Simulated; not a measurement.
# Structural relaxation of random wurtzite alloy of AlN and GaN (72 atoms)

Aim: bring random wurtzite alloy of AlN and GaN (72 atoms) to a nearby minimum of the energy and see what moves.

Calculated with an electronic-structure code; Kohn-Sham DFT, PBE, PAW (set soft_2), plane waves.

### Step 1. The starting structure

The cell holds 72 atoms: 18 Ga, 36 N and 18 Al. Its edges and angles: a = 9.451 Å, b = 9.452 Å, c = 10.167 Å, α = 90.0°, β = 90.0°, γ = 120.0°. It derives from AlN (wurtzite) and GaN, repeated 3×3×2. Wurtzite AlN, 3 x 3 x 2 conventional cells, 18 of 36 Al sites given to Ga at random (x = 0.500), lattice by Vegard's rule (a = 3.151 Å, c = 5.083 Å); not relaxed, displaced by a Gaussian of 0.02 Å.

Structure file:

```xyz
72
Lattice="9.4515 0.0000 0.0000 -4.7257 8.1852 0.0000 0.0000 0.0000 10.1670" Properties=species:S:1:pos:R:3 pbc="T T T"
Ga    0.0067    0.0173    0.0108
N    -0.0149    1.8425    0.6163
Al   -0.0002    1.8184    2.5226
N     9.4134    0.0129    3.1425
Ga    0.0060    0.0132    5.0746
N    -0.0258    1.8372    5.7001
Al   -0.0129    1.8332    7.5972
N     0.0060    0.0386    8.2281
Al    7.8557    2.7534    0.0046
N    -1.6196    4.5205    0.6145
Al   -1.5935    4.5398    2.5265
N     7.8592    2.7385    3.1617
Ga   -1.5796    2.7646    5.0474
N    -1.5795    4.5409    5.7074
Al   -1.5998    4.5192    7.6244
N     7.8641    2.7418    8.2305
Ga    6.2738    5.4429   10.1400
N    -3.1470    7.2651    0.5951
Al   -3.1697    7.2793    2.5804
N     6.2805    5.4398    3.1475
Ga    6.2572    5.4343    5.1097
N    -3.1461    7.2741    5.7182
Ga   -3.1241    7.2858    7.6159
N    -3.1515    5.4868    8.2085
Al    3.1822    0.0086    0.0056
N     3.1736    1.8231    0.6065
Al    3.1488    1.8585    2.5232
N    -1.5948    8.1756    3.1727
Ga   -1.5630    8.1694    5.1043
N     3.1679    1.7954    5.6767
Al    3.1596    1.8172    7.6155
N     3.1355    0.0002    8.2586
Al    1.6109    2.7223   10.1609
N     1.5744    4.5695    0.6264
Al    1.5860    4.5209    2.5324
N     1.5690    2.7570    3.1842
Ga    1.5942    2.7470    5.1055
N     1.5946    4.6016    5.6924
Al    1.6151    4.5802    7.6444
N     1.5858    2.7479    8.2069
Ga   -0.0345    5.4547   10.1554
N    -0.0010    7.2752    0.6624
Al   -0.0135    7.2534    2.5425
N    -0.0142    5.4556    3.1490
Al   -0.0044    5.4478    5.0861
N    -0.0305    7.2704    5.7115
Ga    0.0066    7.2982    7.6132
N     0.0199    5.4817    8.2299
Ga    6.3202    0.0281    0.0183
N     6.3146    1.8430    0.5802
Ga    6.3150    1.8206    2.5249
N     1.5996    8.1700    3.1730
Ga    6.2943    0.0311    5.1102
N     6.2602    1.8485    5.7223
Ga    6.3529    1.8053    7.6609
N     6.3019    0.0287    8.2397
Al    4.7183    2.7259   10.1492
N     4.7160    4.5486    0.6361
Al    4.7080    4.5304    2.5330
N     4.7390    2.7224    3.1413
Ga    4.7137    2.7227    5.0512
N     4.7297    4.5689    5.7044
Al    4.7079    4.5418    7.6138
N     4.7162    2.7138    8.2526
Ga    3.1406    5.4554    0.0162
N     3.1535    7.3351    0.6101
Ga    3.1482    7.2558    2.5359
N     3.1694    5.4484    3.1520
Al    3.1786    5.4097    5.1126
N     3.1759    7.2692    5.6579
Ga    3.1413    7.2820    7.6124
N     3.1319    5.4488    8.2382
```

What the set-up can't give: The host structure and its lattice constant were typed by rule, without a check against the phase diagram. Only the Γ point is sampled, in a cell whose shortest periodic width is 8 Å.

### Step 2. Single point at the start

A single point comes first, to see the forces before anything moves.

The input, input.yaml:

```yaml
crystal:
  lattice:
    - [9.4515, 0.0, 0.0]
    - [-4.72575, 8.18524, 0.0]
    - [0.0, 0.0, 10.167]
  atoms:
    - { symbol: Ga, position: [0.00176, 0.00211, 0.00106] }
    - { symbol: "N", position: [0.11097, 0.2251, 0.06062] }
    - { symbol: Al, position: [0.11106, 0.22216, 0.24812] }
    - { symbol: "N", position: [0.99676, 0.00158, 0.30909] }
    [... 62 atom lines left out ...]
    - { symbol: Ga, position: [0.77632, 0.88645, 0.24942] }
    - { symbol: "N", position: [0.66815, 0.66564, 0.31002] }
    - { symbol: Al, position: [0.66676, 0.66091, 0.50286] }
    - { symbol: "N", position: [0.78007, 0.88809, 0.5565] }
    - { symbol: Ga, position: [0.77718, 0.88965, 0.74874] }
    - { symbol: "N", position: [0.66421, 0.66569, 0.81029] }
kpoints:
  mp_grid: { grid: [1, 1, 1] }
hamiltonian:
  xc: pbe
scf:
  occupations: { method: fermi_dirac, width: 0.05 }
output:
  forces: true
  stress: true
  populations: true
  dos:
    method: { smearing: { sigma: 0.15 } }
    de: 0.1
    projected: { site_lists: { Al: [Al], Ga: [Ga], "N": ["N"] } }
  eigenvalues: true
```

On the command line:

```bash
dft run input.yaml --threads 4 --pin off --max-ram 8192MiB --backend cpu --events-out ev --progress --plain --runs-dir out
```

Numbers of over 12 decimals in the logs are rounded to 6 here.

The program printed:

```text
Engine: dft, aarch64-unknown-linux-gnu
Pseudopotentials: kind: paw
Pseudopotential: Ga, paw, valence charge 13, recommended cutoff 420 eV (normal), Ga.paw
Pseudopotential: N, paw, valence charge 5, recommended cutoff 420 eV (normal), N.paw
Pseudopotential: Al, paw, valence charge 3, recommended cutoff 420 eV (normal), Al.paw
[... 5 lines on functional and potentials left out ...]
Crystal: 72 atoms, lattice volume = 786.548 Å³
Basis set: ecut = 420 eV, 15357 PW (Γ), exchange–correlation on 128×128×144 points (8 copies of the dense FFT grid, shifted against one another)
Bands: 306, of which v1, the nominal top of the filled ones, is band 234 counted from 1 (233 counted from 0)
Symmetry: 1 space group operations
Space group: P1 (ITA 1), of the structure as read, at distance tolerance 9.2e-5 Å
k-points: 1
[... 7 lines on functional and potentials left out ...]
Initial density: superposition of atomic densities (neutral atoms: chi_scale 0, normalization atom), corrected by the library's trained network
Initial wavefunctions: pseudopotential atomic-orbital guess
Functional: x = pbe(κ = 0.804, μ = 0.219515), c = pbe(β = 0.066725)
SCF iter   1: F=—  HF=-91652.464281 eV  |F-HF|=—  |Δ(HF+E_count)|=         —  Δρ=4.90e-3  dr2=2.00e-1  ethr=1.77e-3  ⟨swp⟩=5.0  Hψ=1104  notcnv=0  defer=49
preconditioner: auto → Resta (q_TF=auto, 2.502 Å⁻¹)  ε∞=4.4  [insulator: Δε(μ)=2.924 eV  Ē_g=15.593 eV  σ=0.050 eV  W_gap=1.00  n_scr=212 (ndim 8)  ℏωp=28.6 eV  f_vac=0.000  D(μ)=0.00/eV (n_scr^D=0)  ε∞_Penn≈4.4]
SCF iter   2: F=—  HF=-91652.420722 eV  |F-HF|=—  |Δ(HF+E_count)|=   4.36e-2  Δρ=1.99e-3  dr2=2.23e-2  ethr=4.27e-5  ⟨swp⟩=2.0  Hψ=582  notcnv=0  defer=64
SCF iter   3: F=—  HF=-91652.421082 eV  |F-HF|=—  |Δ(HF+E_count)|=   3.60e-4  Δρ=9.29e-4  dr2=6.16e-3  ethr=4.76e-6  ⟨swp⟩=1.0  Hψ=240  notcnv=0  defer=64
SCF iter   4: F=—  HF=-91652.421932 eV  |F-HF|=—  |Δ(HF+E_count)|=   8.49e-4  Δρ=2.16e-4  dr2=3.33e-4  ethr=1.32e-6  ⟨swp⟩=2.0  Hψ=348  notcnv=0  defer=64
SCF iter   5: F=—  HF=-91652.421926 eV  |F-HF|=—  |Δ(HF+E_count)|=   5.56e-6  Δρ=1.01e-4  dr2=6.09e-5  ethr=7.12e-8  ⟨swp⟩=2.0  Hψ=474  notcnv=0  defer=64
SCF iter   6: F=—  HF=-91652.420333 eV  |F-HF|=—  |Δ(HF+E_count)|=   1.59e-3  Δρ=3.46e-5  dr2=9.74e-6  ethr=1.30e-8  ⟨swp⟩=2.0  Hψ=540  notcnv=0  defer=66
SCF iter   7: F=—  HF=-91652.420336 eV  |F-HF|=—  |Δ(HF+E_count)|=   2.79e-6  Δρ=1.16e-5  dr2=9.66e-7  ethr=2.08e-9  ⟨swp⟩=2.0  Hψ=474  notcnv=0  defer=66
SCF iter   8: F=-91652.420336 eV  HF=-91652.420336 eV  |F-HF|=2.71e-8  |Δ(HF+E_count)|=   3.57e-7  Δρ=2.71e-6  dr2=6.18e-8  ethr=2.14e-11  ⟨swp⟩=12.0  Hψ=1914  notcnv=0
SCF 1 converged in 8 iterations: F = -91652.420336 eV  dr2 = 6.18e-8
  greatest PAW one-centre occupation: 0.995 electrons in one spin orbital (limit 2), on the Ga atom at site 22 (counted from 0), in its partial waves of l = 2
SCF converged after 8 iterations
Free energy (F): -91652.420336 eV
Harris-Foulkes:  -91652.420336 eV  (|F-HF|=2.71e-8)
Internal energy: -91652.420336 eV  (E = F + TS)
E sigma→0 (E₀):  -91652.420336 eV
Fermi energy:    10.090207 eV
--- Per-component energies (eV) ---
  E_band       = 73.721776
  E_kinetic    = 7338.999377
  E_local      = -48876.246177  (includes V_loc(G=0)·N_el)
  E_nonlocal   = 9536.380134
  E_hartree    = 22366.855217
  E_xc         = -4153.320591
  E_vxc        = -4361.140231  (∫ρ·V_xc dr)
  E_paw        = -48883.775416  (= ΣΔE_a)
  E_vpaw       = -8297.983741  (= ΣTr[D̂ρ^β])
  E_aug_tail   = 0.002213  (compensation charges beyond the density's cutoff)
  E_ewald      = -28981.315091
  E_smearing   = -0.000000  (= −TS)
  E_closure    = 0.000000  (closes the sum)
  Σ components = -91652.420336   (vs F -91652.420336, Δ=0.00e0)
--- Forces (eV/Å), atoms counted from 1 ---
  atom   1  Ga     0.31608210     0.01199315    -0.47497612
  atom   2  N      0.44192569     1.13140178     0.15277635
  atom   3  Al    -0.15986307     0.16450906     0.46498502
  atom   4  N      1.46426994     0.54279214    -0.55341884
  atom   5  Ga     0.03029445     0.02770954    -0.00731614
  atom   6  N      0.43374241     0.09093418     0.65163968
  atom   7  Al     0.27480500     0.09203919     0.48366130
  atom   8  N     -0.20364787     0.47366971    -0.25962959
  atom   9  Al     0.48670782    -0.41555825    -0.23725570
  atom  10  N      0.43290533    -0.37780396     0.46441794
  atom  11  Al    -0.01297616     0.35553507     0.42009880
  atom  12  N      1.14133172     0.36328344    -1.28895277
  atom  13  Ga    -0.36763794    -0.61154387     0.61379909
  atom  14  N      0.72319695     0.80379807     0.58628413
[...]
atom  71  Ga     0.50784466     0.09979308    -0.12678511
  atom  72  N      0.74479666    -0.39497519    -0.43504538
  max |Σ_I F_I| component: 2.58e-4 eV/Å
--- Stress (GPa, compression-positive) ---
        5.890772       0.247748       0.190747
        0.247750       5.826943      -0.278331
        0.190744      -0.278350       4.814488
  P = ⅓ Tr σ = 5.5107 GPa (55.107 kbar)
--- Band table (eV) ---
  k-point 0: bands = ["-7.1181", "-6.5748", "-6.5229", "-6.3813", [... 290 levels ...], "17.6800", "17.7471", "17.7631", "17.8507", "17.9258", "17.9469", "18.0000", "18.0789", "18.0988", "18.1701", "18.4258", "18.4882"]
--- Löwdin populations: 72 sites ---
  site symbol       q [e]
     0     Ga     12.2263
     1      N      5.9614
     2     Al      1.8844
[...]
71      N      5.9078
  spilling = 0.003926 (of n_electrons = 468.000000)
```

Run time: 20 s. Hardware: 4 threads of Arm Neoverse N1, shared host; peak memory 1 GiB; 74 s of CPU time.

The column dr2 measures how far the density is from self-consistency, as an energy; F and HF (Harris–Foulkes) agree once it is small.

The run gave:

```
free energy                                      : -91652.4203 eV
free energy per atom                             : -1272.9503 eV/atom
SCF cycles                                       : 8
pressure                                         : 5.511 GPa
r.m.s. force component                           : 0.5859 eV/Å
longest force                                    : 1.812 eV/Å
Fermi energy                                     : 10.09 eV
gap (highest filled to lowest empty level) : 2.896 eV
spilling of the projection                       : 0.003926
```

The r.m.s. force component of 0.59 eV/Å and the pressure of 5.5 GPa set the starting point.

Length of the force by element:

```
element  coordination  atoms  mean length of the force (eV/Å)  spread   least  most
     Al           all     18                            0.717   0.317   0.191  1.53
     Ga           all     18                            0.635   0.368  0.0417  1.50
      N           all     36                             1.14   0.441   0.272  1.81
```

### Step 3. Relaxation

The atoms are relaxed in the fixed cell, aiming at the force tolerance of the input.

input.yaml, the sections that differ from step 2:

```yaml
output:
  forces: true
relax:
  f_tol: 0.05
  max_steps: 200
# crystal, kpoints, hamiltonian, scf: as in step 2
```

The program printed:

```text
[...]
Crystal: 72 atoms, lattice volume = 786.548 Å³
Basis set: ecut = 420 eV, 15357 PW (Γ), exchange–correlation on 128×128×144 points (8 copies of the dense FFT grid, shifted against one another)
Bands: 306, of which v1, the nominal top of the filled ones, is band 234 counted from 1 (233 counted from 0)
Symmetry: 1 space group operations
[...]
k-points: 1
[...]
SCF iter   1: F=—  HF=-91652.464280 eV  |F-HF|=—  |Δ(HF+E_count)|=         —  Δρ=4.90e-3  dr2=2.00e-1  ethr=1.77e-3  ⟨swp⟩=5.0  Hψ=1104  notcnv=0  defer=49
[...]
SCF iter   6: F=-91652.420332 eV  HF=-91652.420333 eV  |F-HF|=1.05e-6  |Δ(HF+E_count)|=   1.79e-5  Δρ=3.40e-5  dr2=9.56e-6  ethr=1.31e-8  ⟨swp⟩=4.0  Hψ=782  notcnv=0
SCF 1 converged in 6 iterations: F = -91652.420332 eV  dr2 = 9.56e-6
[...]
relax step   1: F+E_penalty+E_count = -91652.42033184 eV  Δ(F+E_penalty+E_count) = +0.000e0 eV  max|allowed force component| = 1.735e0 eV/Å  Δτ_max = 0.0000 Å  (6 SCF iters, dr2 threshold 6.25e-5 eV, accepted)
[...]
relax step   2: F+E_penalty+E_count = -91653.69103488 eV  Δ(F+E_penalty+E_count) = -1.271e0 eV  max|allowed force component| = 7.838e-1 eV/Å  Δτ_max = 0.0661 Å  (6 SCF iters, dr2 threshold 1.00e-4 eV, accepted)
[...]
relax step   3: F+E_penalty+E_count = -91654.05798050 eV  Δ(F+E_penalty+E_count) = -3.669e-1 eV  max|allowed force component| = 4.379e-2 eV/Å  Δτ_max = 0.0444 Å  (6 SCF iters, dr2 threshold 3.84e-5 eV, accepted)
[...]
relax step   4: F+E_penalty+E_count = -91654.05798140 eV  Δ(F+E_penalty+E_count) = -9.021e-7 eV  max|allowed force component| = 4.378e-2 eV/Å  Δτ_max = 0.0000 Å  (4 SCF iters, accepted)
SCF converged after 4 iterations
Free energy (F): -91654.057981 eV
[...]
Internal energy: -91654.057981 eV  (E = F + TS)
E sigma→0 (E₀):  -91654.057981 eV
Fermi energy:    10.024388 eV
[...]
--- Forces (eV/Å), atoms counted from 1 ---
  atom   1  Ga     0.01872262     0.02273859     0.01294515
  atom   2  N     -0.01894273    -0.02553498    -0.00828866
  atom   3  Al     0.01389210     0.01595220    -0.00459542
  atom   4  N     -0.00158077    -0.00720130     0.00499950
  atom   5  Ga    -0.00788796     0.03189289     0.00160363
  atom   6  N     -0.00790954    -0.02459686     0.00319619
  atom   7  Al     0.01447852     0.02019736     0.02236279
  atom   8  N     -0.01500685    -0.02078344    -0.00582863
  atom   9  Al     0.00785828    -0.00163451     0.00415728
  atom  10  N     -0.02510698     0.01168003    -0.02367037
  atom  11  Al     0.00626617     0.00824256     0.00025692
  atom  12  N      0.00275036    -0.01543677     0.02871188
  atom  13  Ga     0.01385213    -0.01502527    -0.00876097
  atom  14  N     -0.02071656     0.01366050    -0.00185664
[...]
atom  71  Ga    -0.00077944    -0.01040992    -0.00083024
  atom  72  N      0.00648388     0.02555615     0.02099270
  max |Σ_I F_I| component: 1.31e-4 eV/Å
--- Relaxed structure (4 steps of the walk, 4 accepted, 0 SCFs on fresh bases) ---
  F+E_penalty+E_count = -91654.05798140 eV   max|allowed force component| = 4.378e-2 eV/Å
  atoms:
    - { symbol: Ga, position: [0.0025784, 0.00256149, 0.000216946] }
    - { symbol: N, position: [0.114784, 0.229078, 0.060977] }
    - { symbol: Al, position: [0.113566, 0.224552, 0.247899] }
    - { symbol: N, position: [1.006683, 0.0045732, 0.305050] }
[...]
- { symbol: N, position: [0.663215, 0.661231, 0.806426] }
```

Wall time 37 s (4 threads); peak memory 1 GiB.

The steps of the relaxation:

```csv
step,energy less that of the first step (eV),largest force component (eV/Å)
1,0.0000,1.7353
2,-1.2707,0.7838
3,-1.6376,0.0438
4,-1.6376,0.0438
```

The atoms that moved most (Å):

| atom | dx | dy | dz | length |
| --- | --- | --- | --- | --- |
| N30 | -0.024 | 0.024 | 0.096 | 0.102 |
| N28 | 0.018 | 0.024 | -0.089 | 0.094 |
| N4 | 0.080 | 0.024 | -0.041 | 0.093 |
| N52 | -0.066 | 0.007 | -0.061 | 0.090 |
| N36 | 0.008 | -0.030 | -0.075 | 0.081 |
| N34 | -0.001 | -0.065 | 0.041 | 0.077 |
| N12 | 0.059 | 0.016 | -0.044 | 0.075 |
| Ga55 | -0.054 | 0.047 | -0.015 | 0.073 |

The relaxation changed the energy by -22.7 meV/atom, and atoms moved by 0.053 Å r.m.s., 0.10 Å at most.

### Step 4. Distances and neighbours after relaxation

Bonds before and after, by the cutoffs listed below:

```
pair  bonds before  bonds after  mean before (Å)  mean after (Å)  spread before (Å)  spread after (Å)
N-Al            72           72            1.920           1.896              0.027             0.009
N-Ga            72           72            1.924           1.948              0.025             0.010
```

Density 4.74 g/cm³, 10.92 Å³ an atom.

g(r), total and by pair (bins of 0.2 Å):

```csv
r (Å),total,N-N,N-Al,N-Ga,Al-Al,Al-Ga,Ga-Ga
1.80,1.61,0.00,6.45,0.00,0.00,0.00,0.00
2.00,3.11,0.00,3.26,9.15,0.00,0.00,0.00
2.20,0.00,0.00,0.00,0.00,0.00,0.00,0.00
2.40,0.00,0.00,0.00,0.00,0.00,0.00,0.00
2.60,0.00,0.00,0.00,0.00,0.00,0.00,0.00
2.80,0.00,0.00,0.00,0.00,0.00,0.00,0.00
3.00,0.98,2.92,0.15,0.15,2.04,0.41,0.00
3.20,4.75,7.64,0.72,0.72,9.25,9.60,11.10
3.40,0.00,0.00,0.00,0.00,0.00,0.00,0.00
3.60,1.69,0.00,3.74,3.02,0.00,0.00,0.00
3.80,1.18,0.00,2.02,2.70,0.00,0.00,0.00
4.00,0.00,0.00,0.00,0.00,0.00,0.00,0.00
4.20,0.00,0.00,0.00,0.00,0.00,0.00,0.00
4.40,2.35,2.39,2.31,2.05,2.46,2.84,2.45
4.60,0.29,0.26,0.33,0.56,0.00,0.00,0.00
4.80,1.50,0.00,3.02,2.97,0.00,0.00,0.00
5.00,0.39,0.38,0.32,0.36,0.53,0.56,0.38
5.20,0.11,0.29,0.00,0.00,0.22,0.04,0.37
5.40,2.44,4.50,0.00,0.00,4.17,6.37,4.17
5.60,0.23,0.78,0.01,0.10,0.00,0.03,0.00
5.80,1.20,0.18,2.40,2.24,0.00,0.00,0.00
6.00,1.76,2.71,0.66,0.73,3.03,2.81,3.02
6.20,0.63,0.69,0.67,0.59,0.29,0.56,0.89
6.40,0.72,0.65,0.68,0.81,1.16,0.60,0.58
6.60,1.79,0.00,3.62,3.57,0.00,0.00,0.00
6.80,0.27,0.00,0.53,0.54,0.00,0.00,0.00
7.00,1.60,1.99,1.13,1.15,1.95,2.27,1.95
7.20,0.19,0.12,0.31,0.33,0.00,0.00,0.00
```

Bonds by pair of elements; cutoffs follow the first minimum of g(r), held within bounds set by covalent radii, and pairs that aren't listed don't count as bonded:

| pair A-B | cutoff (Å) | bonds | mean length (Å) | spread (Å) | shortest (Å) | B about A | A about B |
| --- | --- | --- | --- | --- | --- | --- | --- |
| N-Al | 2.33 | 72 | 1.90 | 0.009 | 1.88 | 2 | 4 |
| N-Ga | 2.38 | 72 | 1.95 | 0.01 | 1.93 | 2 | 4 |

How many atoms have how many bonded neighbours:

| element | mean | 4 |
| --- | --- | --- |
| Al | 4 | 18 |
| Ga | 4 | 18 |
| N | 4 | 36 |

Bond angles (no mean is given where the spread exceeds 20°):

```csv
angle,count,mean (°),spread (°)
N-Ga-N,108,110,1.4
N-Al-N,108,110,1.8
Al-N-Ga,102,109,1.5
Ga-N-Ga,57,108,1.4
Al-N-Al,57,111,1.5
```

Rings of the network by King's shortest-path rule, up to 12 atoms, one path for each pair of neighbours; H, halogens, alkali and alkaline-earth atoms are left out, and the last column divides by all other atoms, bonded or not:

```csv
ring size (atoms),rings,per network atom
6,142,1.97
```

By these cutoffs all Al atoms have 4, all Ga atoms have 4 and all N atoms have 4 bonded neighbours. The N-Ga-N angle averages 110° with a spread of 1.4°. All rings counted have 6 atoms.

[end of part 1 of 2]

[Logs are printed without paths, hosts, clocks, repeated set-up lines and the standing remarks that a program may print on its own settings, such as how far it seeks lower states.]

[Hosts, paths, dates, database ids (printed as entryN), source tags and the programs' standing remarks are cut or masked in the printed files.]
